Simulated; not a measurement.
# LaC2 (I4/mmm): electron–phonon coupling and resistivity, part 3 of 4

How good a conductor is LaC2 (I4/mmm) when only phonons scatter, and how much computing does the answer need?

DFT PBEsol, scalar-relativistic, plane waves, PAW.

So far. Step 5 (Lattice stability: q 2×2×2, k 6×6×6): Among the solved wavevectors the lowest mode, translations apart, is 82.5 cm⁻¹, so these are real on this k mesh. Step 6 (Resistivity: q 2×2×2, k 6×6×6, scattering 12×12×12): The run stops because a mode is imaginary on the scattering mesh, where no scattering rate is defined; denser k meshes, other smearings and, between solved wavevectors, finer q meshes show whether the instability is real. The relaxed cell has a = 3.892, c = 6.530 Å (conventional setting).

## 7. Coupling and resistivity: q 3×3×3, k 9×9×9, scattering 12×12×12

The next rung changes the q mesh, which sets the reach of the force constants and couplings; the k mesh of the density and its response.

The input, input.yaml:

```yaml
crystal:
  lattice:
    - [-1.9458893432, 1.9458893432, 3.264882709]
    - [1.9458893432, -1.9458893432, 3.264882709]
    - [1.9458893432, 1.9458893432, -3.264882709]
  atoms:
    - { symbol: La, position: [0.0, 0.0, 0.0] }
    - { symbol: C, position: [0.4009399493, 0.4009399493, 0.0] }
    - { symbol: C, position: [0.5990600507, 0.5990600507, 0.0] }
kpoints:
  mp_grid: { grid: [9, 9, 9] }
hamiltonian:
  xc: pbesol
scf:
  occupations: { method: methfessel_paxton, width: 0.2 }
output:
  eigenvalues: true
phonons:
  method: dfpt
  qmesh: [3, 3, 3]
  temperatures: { t_max: 1000, t_step: 50 }
  qpath:
    path:
      - [[0.0, 0.0, 0.0], [0.0, 0.0, 0.5], [0.25, 0.25, 0.25], [0.0, 0.5, 0.0], [0.0, 0.0, 0.0], [0.5, 0.5, -0.5], [0.33880576, 0.66119424, -0.33880576]]
      - [[-0.33880576, 0.33880576, 0.33880576], [0.0, 0.0, 0.0]]
      - [[0.0, 0.0, 0.5], [-0.17761151, 0.17761151, 0.5]]
      - [[0.5, 0.5, -0.17761151], [0.5, 0.5, -0.5]]
    npoints: 10
  electrical_resistivity:
    mesh: [12, 12, 12]
    temperatures: [20.0, 50.0, 80.0, 100.0, 150.0, 200.0, 273.0, 300.0, 400.0, 500.0, 600.0, 800.0]
  superconductivity: { mesh: [12, 12, 12] }
```

On the command line:

```
> dft run input.yaml --threads 8 --pin off --max-ram 16384MiB --backend cpu --events-out ev --progress --plain --runs-dir out
```

Numbers of over 12 decimals in the logs are rounded to 6 here.

What it wrote:

```text
[...]
Crystal: 3 atoms, lattice volume = 49.450 Å³
Basis set: ecut = 420 eV, 967 PW (Γ), exchange–correlation on 60×60×60 points (8 copies of the dense FFT grid, shifted against one another)
Bands: 14, of which v1, the nominal top of the filled ones, is band 10 counted from 1 (9 counted from 0)
Symmetry: 16 space group operations
k-points: 75 of 729
[...]
SCF iter   1: F=—  HF=-6655.035948 eV  |F-HF|=—  |Δ(HF+E_count)|=         —  Δρ=5.71e-3  dr2=2.03e-2  ethr=1.77e-3  ⟨swp⟩=4.1  Hψ=4641  notcnv=0
[...]
SCF iter   9: F=-6655.031138 eV  HF=-6655.031138 eV  |F-HF|=9.09e-13  |Δ(HF+E_count)|=  1.82e-12  S|Δr|=    0.00e0  Δρ=6.35e-8  dr2=2.55e-12  ethr=1.00e-12  ⟨swp⟩=6.4  Hψ=5062  notcnv=0
SCF 1 converged in 9 iterations: F = -6655.031138 eV  dr2 = 2.55e-12
[...]
SCF iter   1: F=—  HF=-6655.035948 eV  |F-HF|=—  |Δ(HF+E_count)|=         —  Δρ=5.71e-3  dr2=2.03e-2  ethr=1.77e-3  ⟨swp⟩=4.1  Hψ=4641  notcnv=0
[...]
SCF iter   9: F=-6655.031138 eV  HF=-6655.031138 eV  |F-HF|=3.64e-12  |Δ(HF+E_count)|=  1.82e-12  S|Δr|=    0.00e0  Δρ=6.37e-8  dr2=2.59e-12  ethr=1.00e-12  ⟨swp⟩=2.6  Hψ=2187  notcnv=0
SCF 2 converged in 9 iterations: F = -6655.031138 eV  dr2 = 2.59e-12
[...]
SCF converged after 9 iterations
[...]
Free energy (F): -6655.031138 eV
[...]
Internal energy: -6655.029189 eV  (E = F + TS)
E sigma→0 (E₀):  -6655.030651 eV
Entropy (-TS):   -0.001950 eV (-0.650 meV/atom)
Fermi energy:    10.620541 eV
[...]
--- Band table (eV; the first three rows and the last of 75) ---
  k-point 0: bands = [... 6 lower, 5.7812, 7.4750, 7.4750, 10.4997, 10.4997, 11.1658, 12.6254, 13.2922]
  k-point 1: bands = [... 6 lower, 5.8061, 6.8783, 7.4234, 10.0756, 11.0154, 11.6291, 12.8403, 13.2427]
  k-point 2: bands = [... 6 lower, 5.7120, 6.5678, 7.4032, 9.3094, 12.0979, 12.4939, 13.0807, 13.1113]
  k-point 74: bands = [... 6 lower, 7.0269, 7.1359, 7.9699, 10.1922, 12.9729, 13.0055, 13.1120, 13.1239]
[...]
ASR residual: 1.947e-5 → 0.000e0 eV/Å²; symmetrization residual: 1.073e-7 eV/Å²
  ASR residual per site (eV/Å²): 1.95e-5 1.16e-5 1.16e-5
  Γ frequencies (cm⁻¹): 0.00 0.00 0.00 290.01 290.01 337.18 353.87 353.87 1654.40
--- Phonons (arbitrary-q DFPT): 6 irreducible q on the 3×3×3 mesh ---
[...]
interpolated dispersion: 94 rows × 9 modes
[...]
zero-point energy: 0.217407 eV/cell   skipped modes (ω ≤ 0): 3   left out of the sums: 4.29e-5 of the cell's modes: C_V's classical limit lies that fraction below 3 k_B per atom; for a crystal, a wire or a layer, F and S can be off by more, and a phonons.interpolated_qmesh denser along its periods is the remedy for the sampling
--- Electrical resistivity: potentials and phonons of a 3×3×3 supercell ---
  scattering by harmonic phonons alone, with no dipole-dipole term; scattering by other electrons, impurities, surfaces and spin disorder is left out, and so is spin–orbit coupling
  the resistivity is that of a variational response, whose dependence on the energy is improved iteratively
  at the Fermi level of each mesh (of a tensor a third of its trace):
           mesh   spin    states/(eV spin)  plasma energy (eV)         λ      λ_tr    ħω_log (meV)
       12×12×12                     0.5197              5.6040    0.4903    0.5042          20.885
          6×6×6                     0.6371              5.3888    0.5815    0.6099          20.806
          3×3×3                     0.4715              5.3159    0.3857    0.4185          23.863
  resistivity on the deck's mesh, µΩ·cm:
     T (K)       trace/3  mesh converged            xx            yy            zz    lowest order   relaxation time
     20.00     2.0331e-2              no     2.3333e-2     2.3333e-2     1.4327e-2       4.9440e-2         2.1863e-2
     50.00     7.7772e-1              no     8.9049e-1     8.9049e-1     5.5217e-1       9.6379e-1         7.3496e-1
     80.00      2.2269e0              no      2.5505e0      2.5505e0      1.5797e0        2.4524e0          2.0587e0
    100.00      3.3739e0              no      3.8620e0      3.8620e0      2.3975e0        3.6481e0          3.1207e0
    150.00      6.6957e0              no      7.6574e0      7.6574e0      4.7722e0        7.0569e0          6.2206e0
    200.00      1.0246e1              no      1.1711e1      1.1711e1      7.3155e0        1.0645e1          9.5414e0
    273.00      1.5372e1              no      1.7562e1      1.7562e1      1.0993e1        1.5840e1          1.4338e1
    300.00      1.7233e1              no      1.9685e1      1.9685e1      1.2329e1        1.7735e1          1.6079e1
    400.00      2.4006e1              no      2.7407e1      2.7407e1      1.7203e1        2.4661e1          2.2409e1
    500.00      3.0661e1              no      3.4985e1      3.4985e1      2.2015e1        3.1494e1          2.8620e1
    600.00      3.7240e1              no      4.2465e1      4.2465e1      2.6791e1        3.8270e1          3.4752e1
    800.00      5.0206e1              no      5.7184e1      5.7184e1      3.6249e1        5.1699e1          4.6819e1
  mean free path at 20 K (of a tensor a third of its trace): 9891 nm by what each carries, 6517 by the Fermi surface alone
  Hall coefficient in a weak field at 20 K (a third of the trace): -3.819e-10 m³/C (as a tensor it moves by 21.2 % between the two finest meshes); by each state's relaxation time: -3.810e-10 m³/C; by a constant relaxation time: -2.747e-10 m³/C
[...]
the resistivity times a path that all electrons share, by the Fermi surface of the deck's mesh alone (a third of the trace): 1.310e-15 Ω·m²
  not converged in the mesh (λ; λ_tr; the resistivity at 20 K by 92.33 %; the resistivity at 50 K by 46.73 %; the resistivity at 80 K by 40.71 %; the resistivity at 100 K by 39.27 %; the resistivity at 150 K by 37.72 %; the resistivity at 200 K by 37.21 %; the resistivity at 273 K by 37.16 %; the resistivity at 300 K by 37.23 %; the resistivity at 400 K by 37.60 %; the resistivity at 500 K by 37.81 %; the resistivity [...]
  vibrations of 27 cells: unjudged by the run; compare a larger repeat
  the changes of the potential over all sites missed a rigid shift's by 0.00 % (the site terms' by 0.01 %)
--- Superconductivity: potentials and phonons of a 3×3×3 supercell ---
           mesh         λ    ħω_log (meV)  μ* declared at (meV)
       12×12×12    0.4903          20.885               41.806
          6×6×6    0.5815          20.806               42.148
          3×3×3    0.3857          23.863               43.339
  λ by the species' shares of the modes' patterns: La 0.2510, C 0.2393
  with the Fermi level up to 205.1 meV (the hardest mode) off, states and modes as they are: density of states 0.4101 to 0.5527 /eV of one spin and cell, λ 0.3822 to 0.5262
  transition temperature on the deck's mesh (K), isotropic and anisotropic, restricted to the Fermi surface (FSR) and over the full bandwidth (FBW), and the last with the density of states resolved in a narrower window:
        μ*   McMillan   Allen–Dynes      iso. FSR      iso. FBW    aniso. FSR    aniso. FBW  narrow window
      0.08      3.643         3.743         3.150         3.148         3.590         3.597          3.599
      0.10      2.723         2.791         2.291         2.280         2.682         2.676          2.681
      0.12      1.945         1.989         1.612         1.591         1.950         1.932          1.941
      0.13      1.611         1.645         1.333         1.309         1.644         1.622          1.632
      0.14      1.312         1.340         1.091         1.064         1.376         1.349          1.360
      0.16      0.823         0.839         0.705         0.677         0.938         0.907          0.919
      0.20      0.236         0.240         0.248         0.225         0.386         0.357          0.367
  isotope coefficients −∂ln Tc/∂ln M under μ* = 0.13, the force constants as they are, of the isotropic transitions restricted to the Fermi surface and over the full bandwidth: La 0.336 and 0.337, C -0.001 and 0.000
  gaps at the Fermi level over the full bandwidth under μ* = 0.1, 0.669 K: 0.244 to 0.558 meV
[...]
not converged in the mesh (λ, the transition temperature): between neighbouring meshes, the two finest first, λ moves by 18.59 % and 33.68 % and the anisotropic transition temperature over the full bandwidth at μ* = 0.13 by 105.32 % and 87.00 %; converged means that the two finest part by at most 2.00 % and 5.00 %
  vibrations of 27 cells: unjudged by the run; compare a larger repeat
[...]
```

It took 4.8 min on 8 threads of Arm Neoverse V2, shared host; peak memory 5 GiB.

This step gave:

```
zero point energy                                                              : 0.2174 eV/cell
share of imaginary modes in the plain interpolation between solved wavevectors : 0
highest frequency, solved or plainly interpolated                              : 1654 cm⁻¹
Debye temperature (second moment)                                              : 1093 K
resistivity at 300 K                                                           : 17.23 μΩ cm, mean of the axes
coupling constant λ                                                            : 0.4903
density of states at the Fermi level                                           : 0.5197 states/eV a spin and cell
log mean phonon energy ħω_log                                                  : 20.89 meV
transport coupling constant λ_tr                                               : 0.523, 0.523, 0.4666 (xx, yy, zz)
Drude plasma energy                                                            : 5.24, 5.24, 6.269 eV (xx, yy, zz)
resistivity times mean free path                                               : 14.62, 14.62, 10.05 × 10⁻¹⁶ Ω m² (xx, yy, zz)
second-moment phonon energy ħω₂                                                : 41.81 meV
```

Some points of the scattering mesh along the symmetry lines, up to three branches each (those of largest λ), at most 39 rows; the frequencies are those of the scattering step, which can differ from the solved and plainly interpolated ones; single rows converge slowly. Mode couplings:

```tsv
q1	q2	q3	branch	ħω (meV)	λ_q	half width (meV)
0	0	0.4167	4	32.82	0.0754	0.133
0	0	0.4167	7	40.87	0.0913	0.249
0	0	0.4167	8	42.77	0.0748	0.224
0.0833	0.4167	0.0833	1	11.75	0.056	0.0126
0.0833	0.4167	0.0833	2	13.69	0.227	0.0693
0.0833	0.4167	0.0833	7	44.26	0.093	0.297
0	0.1667	0	1	6.02	0.157	0.00931
0	0.1667	0	3	9.19	0.129	0.0178
0	0.1667	0	4	35.95	0.0432	0.0913
0.3333	0.3333	-0.3333	1	6.77	0.282	0.0212
0.3333	0.3333	-0.3333	2	6.77	0.282	0.0212
0.3333	0.3333	-0.3333	6	43.67	0.13	0.404
0.5	0.5	-0.5	3	16.86	0.115	0.0535
0.5	0.5	-0.5	6	38.1	0.156	0.37
0.5	0.5	-0.5	7	38.1	0.156	0.37
```

The self-energy step met imaginary modes, so this run fell back to plain Fourier phonons and is not comparable with runs that kept it. By its own test the run is not converged in the mesh. λ = 0.490 and 17.2 μΩ cm at 300 K. The run's own test puts 37 % between its two finest meshes on the component of the resistivity at 300 K that moves most, so it is not converged. By the run's own test λ moves by 19 % between its two finest scattering meshes.

[end of part 3 of 4]

[Logs are printed without paths, hosts, clocks, repeated set-up lines and the standing remarks that a program may print on its own settings, such as how far it seeks lower states.]

[Hosts, paths, dates, database ids (printed as entryN), source tags and the programs' standing remarks are cut or masked in the printed files.]
